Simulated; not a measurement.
# Calculated records

**I(V) of Ir(111) / 4.5 Å vacuum / Os(0001)**

The cell holds 23 atoms: 11 Ir and 12 Os. Cell: a = 2.715 Å, b = 2.715 Å, c = 64.763 Å, α = 90.0°, β = 90.0°, γ = 120.0°. It derives from Ir and Os. Regions: left lead, 11 atoms (11 Ir); right lead, 12 atoms (12 Os). Vacuum lies along c.

- method: plane-wave DFT, PBEsol, PAW files; density and current solved under bias between two reservoirs (Landauer), atoms on ideal sites; PAW set soft_1 (and 1 further level or step)
- program: unnamed code
- settings of one run: cutoff 420 eV, 8×8×1 k-mesh, Fermi-Dirac occupations, smearing width 0.1 eV, left face Ir(111), right face Os(0001), gap 4.5 A, plane to plane, PAW set soft 1
- cost: 1 run, 14 min in all on 4 threads of Arm Neoverse V1, shared host (the runs of this entry)
- notes: The program’s warnings: xc potential rough in thin density. Spin-orbit coupling is left out, which matters for Ir and Os.
- conductance at 0 V: 1.4e14 S/m²
- current density at -1 V: -1.52e14 A/m²
- current density at -0.5 V: -8.19e13 A/m²
- current density at 0.5 V: 6.93e13 A/m²
- current density at 1 V: 1.49e14 A/m²
- voltage drop at 1 V: 0.914 V

The junction passes 1.5e14 A/m² at 1 V and has a conductance of 1.4e14 S/m² at 0 V. With 0.12 G0 per surface cell the junction lies between tunnelling and contact.

[Hosts, paths, dates, database ids (printed as entryN), source tags and the programs' standing remarks are cut or masked in the printed files.]
